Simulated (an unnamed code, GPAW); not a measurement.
# 1T-MgBr2 bilayer, AA: work function by functional and basis, part 2 of 3

Aim: the work function of both faces of 1T-MgBr2 bilayer, AA, and its spread over functionals and bases. Where a layer proves gapped, the work function hangs on where the smearing puts the Fermi level, and the band edges take its place.

GPAW 26.7.0 and the unnamed code; unnamed-code plane waves; layer without images along its normal, relaxation of atoms and in-plane cell, with D3(BJ) dispersion; PAW set soft_1 (the session's first sound run).

So far. Step 2 (Relaxation): The relaxation lowered the energy of the cell by 0.879 eV.

## (3) The slab's potential

The work function is the vacuum plateau of the electrostatic potential less the Fermi level; a dipole layer lets the two faces have plateaus of their own.

This step: GPAW, PAW setups; slab in vacuum (GPAW 26.7.0).

The cell differs from the one that the last finished run ended in (c 40.105 → 25.311 Å).

Contents of run.py:

```python
import json
import numpy as np
from ase import Atoms
from gpaw import GPAW, PW

slab = Atoms(
    ['Br', 'Mg', 'Br', 'Br', 'Mg', 'Br'],
    positions=[
        [1.91134, 1.10351, 8.00000],
        [-0.00000, 0.00000, 9.51509],
        [-0.00000, 2.20703, 11.02558],
        [1.91134, 1.10351, 14.28497],
        [0.00000, -0.00000, 15.79546],
        [-0.00000, 2.20703, 17.31055]],
    cell=[[3.82269, -0.0, -0.0], [-1.91134, 3.31054, -0.0], [-0.0, -0.0, 25.3106]],
    pbc=[True, True, False])

slab.calc = GPAW(mode=PW(400), xc='PBE', kpts={'size': (9, 9, 1), 'gamma': True},
                 occupations={'name': 'fermi-dirac', 'width': 0.05}, nbands='200%',
                 convergence={'density': 1e-05}, maxiter=200,
                 poissonsolver={'dipolelayer': 'xy'},
                 symmetry={'tolerance': 1e-3}, txt='slab.txt')
result = {}
energy = slab.get_potential_energy()
fermi = slab.calc.get_fermi_level()
v = slab.calc.get_electrostatic_potential().mean((0, 1)) - fermi
n = slab.calc.get_pseudo_density().mean((0, 1))
L = slab.cell[2, 2]
z = np.arange(len(v)) * L / len(v)
low, high = slab.positions[:, 2].min(), slab.positions[:, 2].max()
below, above = np.interp([low - 5.8, high + 5.8], z, v)
slopes = [np.interp(x, z, np.gradient(v, z)) for x in (low - 5.8, high + 5.8)]
eps = np.array([[slab.calc.get_eigenvalues(k, s) for k in range(len(slab.calc.get_ibz_k_points()))]
                for s in range(slab.calc.get_number_of_spins())]) - fermi
top, bottom = eps[eps < 0].max(), eps[eps > 0].min()
dipole = slab.get_dipole_moment()[2]
print(f'energy {energy:.4f} eV, Fermi level {fermi:.4f} eV, dipole {dipole:.5f} e A')
print(f'potential 5.8 A off the faces, from the Fermi level: lower {below:.4f} eV, upper {above:.4f} eV')
print(f'slope of the potential there: lower {slopes[0]:.5f}, upper {slopes[1]:.5f} eV/A')
print(f'nearest levels on the mesh: {top:.4f} and {bottom:.4f} eV')
print('magnetic moment', round(slab.get_magnetic_moment(), 3))
result.update(energy=energy, fermi=fermi, dipole=dipole, below=below, above=above, slopes=slopes, edges=[top, bottom],
              z=z.tolist(), v=v.tolist(), n=n.tolist(), positions=slab.positions.tolist(),
              forces=slab.get_forces(apply_constraint=False).tolist(), moments=slab.get_magnetic_moments().tolist())
json.dump(result, open('result.json', 'w'))
```

Command:

```bash
OMP_NUM_THREADS=1 OPENBLAS_NUM_THREADS=1 python run.py
```

Log:

```text
energy -18.6122 eV, Fermi level -0.7853 eV, dipole -0.00102 e A
potential 5.8 A off the faces, from the Fermi level: lower 4.9624 eV, upper 4.9758 eV
slope of the potential there: lower 0.00001, upper -0.00001 eV/A
nearest levels on the mesh: -2.3631 and 2.3328 eV
magnetic moment 0.0
```

This step gave:

```
dipole along the normal                    : -0.001015 e·Å
levels nearest the Fermi level on the mesh : -2.363, 2.333 eV from the Fermi level
upper work function                        : 4.976 eV
lower work function                        : 4.962 eV
upper ionisation energy                    : 7.339 eV
```

The electrostatic potential energy of an electron (without an applied field's), less the Fermi level, planar mean by z:

z (Å), electrostatic potential energy of an electron (without an applied field's), less the Fermi level, planar mean (eV) and a bar from the least value:
```
      0.0        5.0 ##############################
      0.5        5.0 ##############################
      1.0        5.0 ##############################
      1.5        5.0 ##############################
      2.0        5.0 ##############################
      2.5        5.0 ##############################
      3.0        5.0 ##############################
      3.5        5.0 ##############################
      4.0        5.0 ##############################
      4.5        5.0 ##############################
      5.0        5.0 ##############################
      5.5        4.9 ##############################
      6.0        4.9 ##############################
      6.5        4.6 #############################
      7.0        3.1 ###########################
      7.5       -3.3 ################
      8.0      -12.4 
      8.5       -5.6 ############
      9.0       -3.3 ################
      9.5       -6.5 ##########
     10.0       -3.5 ###############
     10.5       -5.3 ############
     11.0      -12.4 
     11.5       -3.9 ###############
     12.0        2.9 ##########################
     12.5        4.4 #############################
     13.0        4.1 ############################
     13.5        1.3 ########################
     14.0       -8.3 #######
     14.5      -10.7 ###
     15.0       -3.4 ################
     15.5       -4.9 #############
     16.0       -5.6 ############
     16.5       -3.0 ################
     17.0       -9.0 ######
     17.5      -10.3 ####
     18.0        0.1 ######################
     18.5        4.0 ############################
     19.0        4.8 ##############################
     19.5        4.9 ##############################
     20.0        5.0 ##############################
     20.5        5.0 ##############################
     21.0        5.0 ##############################
     21.5        5.0 ##############################
     22.0        5.0 ##############################
     22.5        5.0 ##############################
     23.0        5.0 ##############################
     23.5        5.0 ##############################
     24.0        5.0 ##############################
     24.5        5.0 ##############################
     25.0        5.0 ##############################
```

The pseudo valence density, planar mean oscillates, so the rows of the table below give means over windows of 1 Å about each position, cut where the curve ends. Its maxima inside the range that stand out by 2 % of the span (Å: e/Å³): 8.4: 0.346, 9.5: 1.11, 10.8: 0.346, 14.6: 0.346, 15.8: 1.11, 16.9: 0.346. Its minima: 8.9: 0.240, 10.1: 0.241, 12.7: 0.0279, 15.2: 0.241, 16.5: 0.240.

Pseudo valence density, planar mean against z; means over each step:

```csv
z (Å),"pseudo valence density, planar mean (e/Å³)"
4,1.2e-5
5,2.7e-4
6,0.00675
7,0.126
8,0.320
9,0.479
10,0.503
11,0.321
12,0.136
13,0.0684
14,0.294
15,0.341
16,0.654
17,0.315
18,0.209
19,0.0187
20,7.5e-4
21,3.0e-5
```

Force by atom:

```csv
atom,x (eV/Å),y (eV/Å),z (eV/Å),size
Br1,0.0000,0.0000,-0.0816,0.0816
Mg2,0.0000,0.0000,-0.0329,0.0329
Br3,0.0000,0.0000,-0.0116,0.0116
Br4,0.0000,0.0000,0.0116,0.0116
Mg5,0.0000,0.0000,0.0329,0.0329
Br6,0.0000,0.0000,0.0816,0.0816
```

The layer is gapped, so the Fermi level lies somewhere inside the gap, set by smearing and numerics, and these work functions are no property of the material; the band edges below the vacuum level are. The potential is flat to 9.9e-6 eV/Å where it is read, so the vacuum is wide enough. The geometry is the other program's minimum (found with a dispersion term); here the largest force on a free atom is 0.082 eV/Å.

## (4) Self-consistent run: xc = "vdW-DF2"

The same geometry under vdW-DF2, to see how far the functional moves the levels against the vacuum (the van der Waals functionals take revPBE setups).

run.py: that of step 3 with these lines changed.

```diff
@@ -17,3 +17,3 @@
 
-slab.calc = GPAW(mode=PW(400), xc='PBE', kpts={'size': (9, 9, 1), 'gamma': True},
+slab.calc = GPAW(mode=PW(400), xc='vdW-DF2', kpts={'size': (9, 9, 1), 'gamma': True},
                  occupations={'name': 'fermi-dirac', 'width': 0.05}, nbands='200%',
```

Log:

```text
energy -332.1582 eV, Fermi level -1.8537 eV, dipole -0.00102 e A
potential 5.8 A off the faces, from the Fermi level: lower 6.1694 eV, upper 6.1829 eV
slope of the potential there: lower 0.00000, upper -0.00000 eV/A
nearest levels on the mesh: -1.4813 and 2.8820 eV
magnetic moment 0.0
```

Numbers from this step:

```
dipole along the normal                    : -0.001016 e·Å
levels nearest the Fermi level on the mesh : -1.481, 2.882 eV from the Fermi level
upper work function                        : 6.183 eV
lower work function                        : 6.169 eV
upper ionisation energy                    : 7.664 eV
```

The electrostatic potential energy of an electron (without an applied field's), less the Fermi level, planar mean oscillates, so the rows of the table below give means over windows of 1 Å about each position, cut where the curve ends. Its maxima inside the range that stand out by 2 % of the span (Å: eV): 8.9: -2.12, 10.2: -2.21, 12.7: 5.56, 15.1: -2.20, 16.5: -2.11. Its minima: 8.0: -11.6, 9.5: -5.77, 11.0: -11.6, 14.3: -11.5, 15.8: -5.76, 17.3: -11.6.

Table of electrostatic potential energy of an electron (without an applied field's), less the Fermi level, planar mean by z; means over each step:

```csv
z (Å),"electrostatic potential energy of an electron (without an applied field's), less the Fermi level, planar mean (eV)"
0,6.17
1,6.17
2,6.17
3,6.17
4,6.17
5,6.16
6,6.04
7,3.36
8,-8.25
9,-3.59
10,-3.66
11,-8.34
12,3.06
13,4.79
14,-6.16
15,-4.24
16,-4.21
17,-7.39
18,-0.149
19,5.83
20,6.17
21,6.18
22,6.18
23,6.18
24,6.18
25,6.18
```

The pseudo valence density, planar mean oscillates, so the rows of the table below give means over windows of 0.5 Å about each position, cut where the curve ends. Its maxima inside the range that stand out by 2 % of the span (Å: e/Å³): 8.44: 0.348, 9.49: 1.11, 10.76: 0.346, 14.55: 0.346, 15.82: 1.11, 16.87: 0.347. Its minima: 8.86: 0.239, 10.12: 0.240, 12.66: 0.0296, 15.19: 0.240, 16.45: 0.239.

Table of pseudo valence density, planar mean by z; means over each step:

```csv
z (Å),"pseudo valence density, planar mean (e/Å³)"
4.5,5.5e-5
5.0,2.5e-4
5.5,0.00122
6.0,0.00570
6.5,0.0252
7.0,0.115
7.5,0.273
8.0,0.319
8.5,0.318
9.0,0.368
9.5,0.895
10.0,0.401
10.5,0.315
11.0,0.321
11.5,0.280
12.0,0.124
12.5,0.0385
13.0,0.0558
13.5,0.184
14.0,0.308
14.5,0.332
15.0,0.291
15.5,0.633
16.0,0.754
16.5,0.282
17.0,0.332
17.5,0.313
18.0,0.216
18.5,0.0682
19.0,0.0145
19.5,0.00313
20.0,6.9e-4
20.5,1.3e-4
21.0,3.1e-5
```

Force by atom:

```csv
atom,x (eV/Å),y (eV/Å),z (eV/Å),size
Br1,0.000,0.000,-0.324,0.324
Mg2,0.000,0.000,-0.028,0.028
Br3,0.000,0.000,0.289,0.289
Br4,0.000,0.000,-0.289,0.289
Mg5,0.000,0.000,0.028,0.028
Br6,0.000,0.000,0.324,0.324
```

The highest filled level lies 1.48 eV under the Fermi level, so the ionisation energy from the upper face is 6.183 + 1.48 = 7.664 eV, against 7.339 eV in the base run.

## (5) Self-consistent run: xc = "RPBE"

The same geometry under RPBE, to see how far the functional moves the levels against the vacuum.

run.py: that of step 4 with these lines changed.

```diff
@@ -17,3 +17,3 @@
 
-slab.calc = GPAW(mode=PW(400), xc='vdW-DF2', kpts={'size': (9, 9, 1), 'gamma': True},
+slab.calc = GPAW(mode=PW(400), xc='RPBE', kpts={'size': (9, 9, 1), 'gamma': True},
                  occupations={'name': 'fermi-dirac', 'width': 0.05}, nbands='200%',
```

Log:

```text
energy -17.2410 eV, Fermi level -0.6704 eV, dipole -0.00101 e A
potential 5.8 A off the faces, from the Fermi level: lower 4.8647 eV, upper 4.8782 eV
slope of the potential there: lower 0.00001, upper -0.00001 eV/A
nearest levels on the mesh: -2.4020 and 2.4941 eV
magnetic moment 0.0
```

Numbers from this step:

```yaml
dipole_along_the_normal: -0.001015 e·Å
levels_nearest_the_fermi_level_on_the_mesh: -2.402, 2.494 eV from the Fermi level
upper_work_function: 4.878 eV
lower_work_function: 4.865 eV
upper_ionisation_energy: 7.280 eV
```

The highest filled level lies 2.40 eV under the Fermi level, so the ionisation energy from the upper face is 4.878 + 2.40 = 7.280 eV, against 7.339 eV in the base run.

## (6) OptPBE vdW: xc = "optPBE-vdW"

The same geometry under optPBE-vdW, to see how far the functional moves the levels against the vacuum (the van der Waals functionals take revPBE setups).

run.py: that of step 5 with these lines changed.

```diff
@@ -17,3 +17,3 @@
 
-slab.calc = GPAW(mode=PW(400), xc='RPBE', kpts={'size': (9, 9, 1), 'gamma': True},
+slab.calc = GPAW(mode=PW(400), xc='optPBE-vdW', kpts={'size': (9, 9, 1), 'gamma': True},
                  occupations={'name': 'fermi-dirac', 'width': 0.05}, nbands='200%',
```

Log:

```text
energy -76.8505 eV, Fermi level -0.8142 eV, dipole -0.00101 e A
potential 5.8 A off the faces, from the Fermi level: lower 5.0668 eV, upper 5.0803 eV
slope of the potential there: lower 0.00001, upper -0.00001 eV/A
nearest levels on the mesh: -2.4716 and 2.2790 eV
magnetic moment 0.0
```

This step gave:

| Quantity | Value |
| --- | --- |
| levels nearest the Fermi level on the mesh | -2.472, 2.279 eV from the Fermi level |
| upper work function | 5.080 eV |
| lower work function | 5.067 eV |
| upper ionisation energy | 7.552 eV |

The highest filled level lies 2.47 eV under the Fermi level, so the ionisation energy from the upper face is 5.080 + 2.47 = 7.552 eV, against 7.339 eV in the base run.

## (7) Real-space grid: mode = "fd"

A real-space grid is a second complete basis, so it checks the plane-wave result.

run.py: that of step 6 with these lines changed.

```diff
@@ -3,3 +3,3 @@
 from ase import Atoms
-from gpaw import GPAW, PW
+from gpaw import GPAW
 
@@ -17,3 +17,3 @@
 
-slab.calc = GPAW(mode=PW(400), xc='optPBE-vdW', kpts={'size': (9, 9, 1), 'gamma': True},
+slab.calc = GPAW(mode='fd', h=0.18, xc='PBE', kpts={'size': (9, 9, 1), 'gamma': True},
                  occupations={'name': 'fermi-dirac', 'width': 0.05}, nbands='200%',
```

Log:

```text
energy -18.7388 eV, Fermi level -4.9201 eV, dipole -0.00094 e A
potential 5.8 A off the faces, from the Fermi level: lower 4.9134 eV, upper 4.9268 eV
slope of the potential there: lower -0.00000, upper 0.00000 eV/A
nearest levels on the mesh: -2.4120 and 2.2842 eV
magnetic moment 0.0
```

This step gave:

| Property | Result |
| --- | --- |
| dipole along the normal | -9.39e-4 e·Å |
| levels nearest the Fermi level on the mesh | -2.412, 2.284 eV from the Fermi level |
| upper work function | 4.927 eV |
| lower work function | 4.913 eV |
| upper ionisation energy | 7.339 eV |

The highest filled level lies 2.41 eV under the Fermi level, so the ionisation energy from the upper face is 4.927 + 2.41 = 7.339 eV, against 7.339 eV in the base run.

## (8) Atomic orbitals: mode = "lcao"

Atom-centred orbitals end a few angstrom from the surface, which tests how much the density's tail matters.

run.py: that of step 7 with these lines changed.

```diff
@@ -17,4 +17,4 @@
 
-slab.calc = GPAW(mode='fd', h=0.18, xc='PBE', kpts={'size': (9, 9, 1), 'gamma': True},
-                 occupations={'name': 'fermi-dirac', 'width': 0.05}, nbands='200%',
+slab.calc = GPAW(mode='lcao', basis='dzp', h=0.18, xc='PBE', kpts={'size': (9, 9, 1), 'gamma': True},
+                 occupations={'name': 'fermi-dirac', 'width': 0.05}, nbands='120%',
                  convergence={'density': 1e-05}, maxiter=200,
```

Log:

```text
energy -17.1380 eV, Fermi level -4.2858 eV, dipole -0.00094 e A
potential 5.8 A off the faces, from the Fermi level: lower 4.2791 eV, upper 4.2925 eV
slope of the potential there: lower 0.00000, upper 0.00000 eV/A
nearest levels on the mesh: -3.2642 and 1.5084 eV
magnetic moment 0.0
```

Numbers from this step:

| Quantity | Value |
| --- | --- |
| levels nearest the Fermi level on the mesh | -3.264, 1.508 eV from the Fermi level |
| upper work function | 4.293 eV |
| lower work function | 4.279 eV |
| upper ionisation energy | 7.557 eV |

The highest filled level lies 3.26 eV under the Fermi level, so the ionisation energy from the upper face is 4.293 + 3.26 = 7.557 eV, against 7.339 eV in the base run.

## (9) Result by level

Results by setting:

```csv
no.,run,upper ionisation energy (eV)
1,pw,7.339
2,vdW DF2,7.664
3,RPBE,7.280
4,optPBE vdW,7.552
5,fd,7.339
6,lcao,7.557
```

[end of part 2 of 3]

[Logs are printed without paths, hosts, clocks, repeated set-up lines and the standing remarks that a program may print on its own settings, such as how far it seeks lower states.]

[Hosts, paths, dates, database ids (printed as entryN), source tags and the programs' standing remarks are cut or masked in the printed files.]
